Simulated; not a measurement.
# Calculated records

```json
{"subject": "I(V) of Zn(0001) / 5.0 Å / 5 layers Os(0001) / 4.5 Å / Zn(0001)", "lattice_ang": [[2.6648, 0.0, 0.0], [-1.3324, 2.3078, 0.0], [0.0, 0.0, 77.1149]], "atoms": [["Zn", 0.3333, 0.6667, 0.0908], ["Zn", 0.6667, 0.3333, 0.1228], ["Zn", 0.3333, 0.6667, 0.1549], ["Zn", 0.6667, 0.3333, 0.187], ["Zn", 0.3333, 0.6667, 0.2191], ["Zn", 0.6667, 0.3333, 0.2511], ["Zn", 0.3333, 0.6667, 0.2832], ["Zn", 0.6667, 0.3333, 0.3153], ["Zn", 0.3333, 0.6667, 0.3474], ["Zn", 0.6667, 0.3333, 0.3794], ["Os", 0.3333, 0.6667, 0.4443], ["Os", 0.6667, 0.3333, 0.4738], ["Os", 0.3333, 0.6667, 0.5032], ["Os", 0.6667, 0.3333, 0.5327], ["Os", 0.3333, 0.6667, 0.5622], ["Zn", 0.6667, 0.3333, 0.6206], ["Zn", 0.3333, 0.6667, 0.6526], ["Zn", 0.6667, 0.3333, 0.6847], ["Zn", 0.3333, 0.6667, 0.7168], ["Zn", 0.6667, 0.3333, 0.7489], ["Zn", 0.3333, 0.6667, 0.7809], ["Zn", 0.6667, 0.3333, 0.813], ["Zn", 0.3333, 0.6667, 0.8451], ["Zn", 0.6667, 0.3333, 0.8772], ["Zn", 0.3333, 0.6667, 0.9092]], "method": "plane-wave DFT, PBE, PAW files; density and current solved under bias between two reservoirs (Landauer), atoms on ideal sites; PAW set soft_1", "program": "unnamed code", "settings_of_one_run": "cutoff 420 eV, 8×8×1 k-mesh, Fermi-Dirac occupations, smearing width 0.1 eV, lead face Zn(0001), film Os(0001), film layers 5, gap left 5 Å, gap right 4.5 Å, PAW set soft 1", "cost": "2 runs, 17 min in all on 4 threads of Arm Neoverse V1, shared host (the runs of this entry)", "notes": "The program’s warnings: xc potential rough in thin density. On every other k-point the current without the probe differs by up to 19 % (at 0.5 V), so the mesh isn’t converged. Spin-orbit coupling is left out, which matters for Os.", "results": {"conductance_at_0_v_with_the_probe": "2.6e13 S/m²", "current_density_at_0p5_v_with_the_probe": "1.66e13 A/m²", "voltage_drop_at_0p5_v_with_the_probe": "0.492 V"}}
```

[Logs are printed without paths, hosts, clocks, repeated set-up lines and the standing remarks that a program may print on its own settings, such as how far it seeks lower states.]

[Hosts, paths, dates, database ids (printed as entryN), source tags and the programs' standing remarks are cut or masked in the printed files.]
